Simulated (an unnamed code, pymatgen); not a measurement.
## BeCu₂O₂: calculated diffraction lines

```
sample
1.0
    4.7047017300     0.0000000000     0.0000000000
    0.0000000000     3.5757698900     0.0000000000
   -1.8927378000     0.0000000000     5.8896383900
Cu O Be
4 4 2
Direct
0.46910000 0.00000000 0.54776000
0.04325000 0.00000000 0.81305000
0.96910000 0.50000000 0.54776000
0.54325000 0.50000000 0.81305000
0.61102000 0.00000000 0.88987000
0.85401000 0.50000000 0.23167000
0.11102000 0.50000000 0.88987000
0.35401000 0.00000000 0.23167000
0.15122000 0.50000000 0.15555000
0.65122000 0.00000000 0.15555000
```

The structure is made up (other elements in a known structure type) and was relaxed with DFT (PBEsol) in that symmetry; it need not be stable.

Predict the lines for X-rays of λ = 1 Å, 0° to 30° (lines of intensity 0.1 or more), with no thermal factor.

```tsv
2θ (°)	d (Å)	I	hkl
9.740	5.8896	100.0	001
19.551	2.9448	1.3	002
20.614	2.7945	10.5	110
21.068	2.7350	37.1	1 1 -1
24.500	2.3565	42.6	111
24.620	2.3452	48.9	2 0 -1
25.643	2.2532	43.9	1 1 -2
25.801	2.2395	25.2	200
27.247	2.1228	2.6	2 0 -2
29.510	1.9632	21.8	003
```

The strongest lines are 001 at 9.74°, 2 0 -1 at 24.62° and 1 1 -2 at 25.64°. These are simulated lines (pymatgen; kinematic powder X-ray diffraction, neutral independent atoms without anomalous dispersion, Lorentz-polarisation factor of an unpolarised beam without monochromator).

Intensity goes as |F|² × multiplicity × Lorentz-polarisation factor, with F = Σ f exp(−B s²) × Σ exp 2πi(hx + ky + lz) over the elements, s = sin θ/λ (f in electrons):

| hkl | s (Å⁻¹) | Cu: f·T × phase sum | O: f·T × phase sum | Be: f·T × phase sum | abs F | m | LP | I |
| --- | --- | --- | --- | --- | --- | --- | --- | --- |
| 001 | 0.085 | 27.55 × (-1.14-2.44i) | 7.44 × (1.77+0.71i) | 3.27 × (1.12+1.66i) | 58.2 | 2 | 274.5 | 100.0 |
| 003 | 0.255 | 21.50 × (-3.10-0.82i) | 4.74 × (-1.65-3.63i) | 1.80 × (-1.96+0.42i) | 85.1 | 2 | 28.0 | 21.8 |
| 111 | 0.212 | 23.10 × (3.23-1.36i) | 5.42 × (-3.72-1.04i) | 1.99 × (0.70-1.87i) | 69.1 | 4 | 41.6 | 42.6 |

For 001, |F| is 40 % of what all atoms in phase would give; for 001 it is 40 %.

Measured cost of the runs behind these results (BeCu2O2), all on 4 threads of Arm Neoverse V2, shared host:

| program | run | level | atoms | k-mesh | cutoff | wall time |
| --- | --- | --- | --- | --- | --- | --- |
| pymatgen | X-ray powder pattern | – | – | – | – | 1.3 s |
| unnamed code | cell relaxation | PBEsol, spin-polarised | 5 | 9×9×5 | 420 eV | 3.7 min |

[Logs are printed without paths, hosts, clocks, repeated set-up lines and the standing remarks that a program may print on its own settings, such as how far it seeks lower states.]

[A formula made up here can match a known compound.]
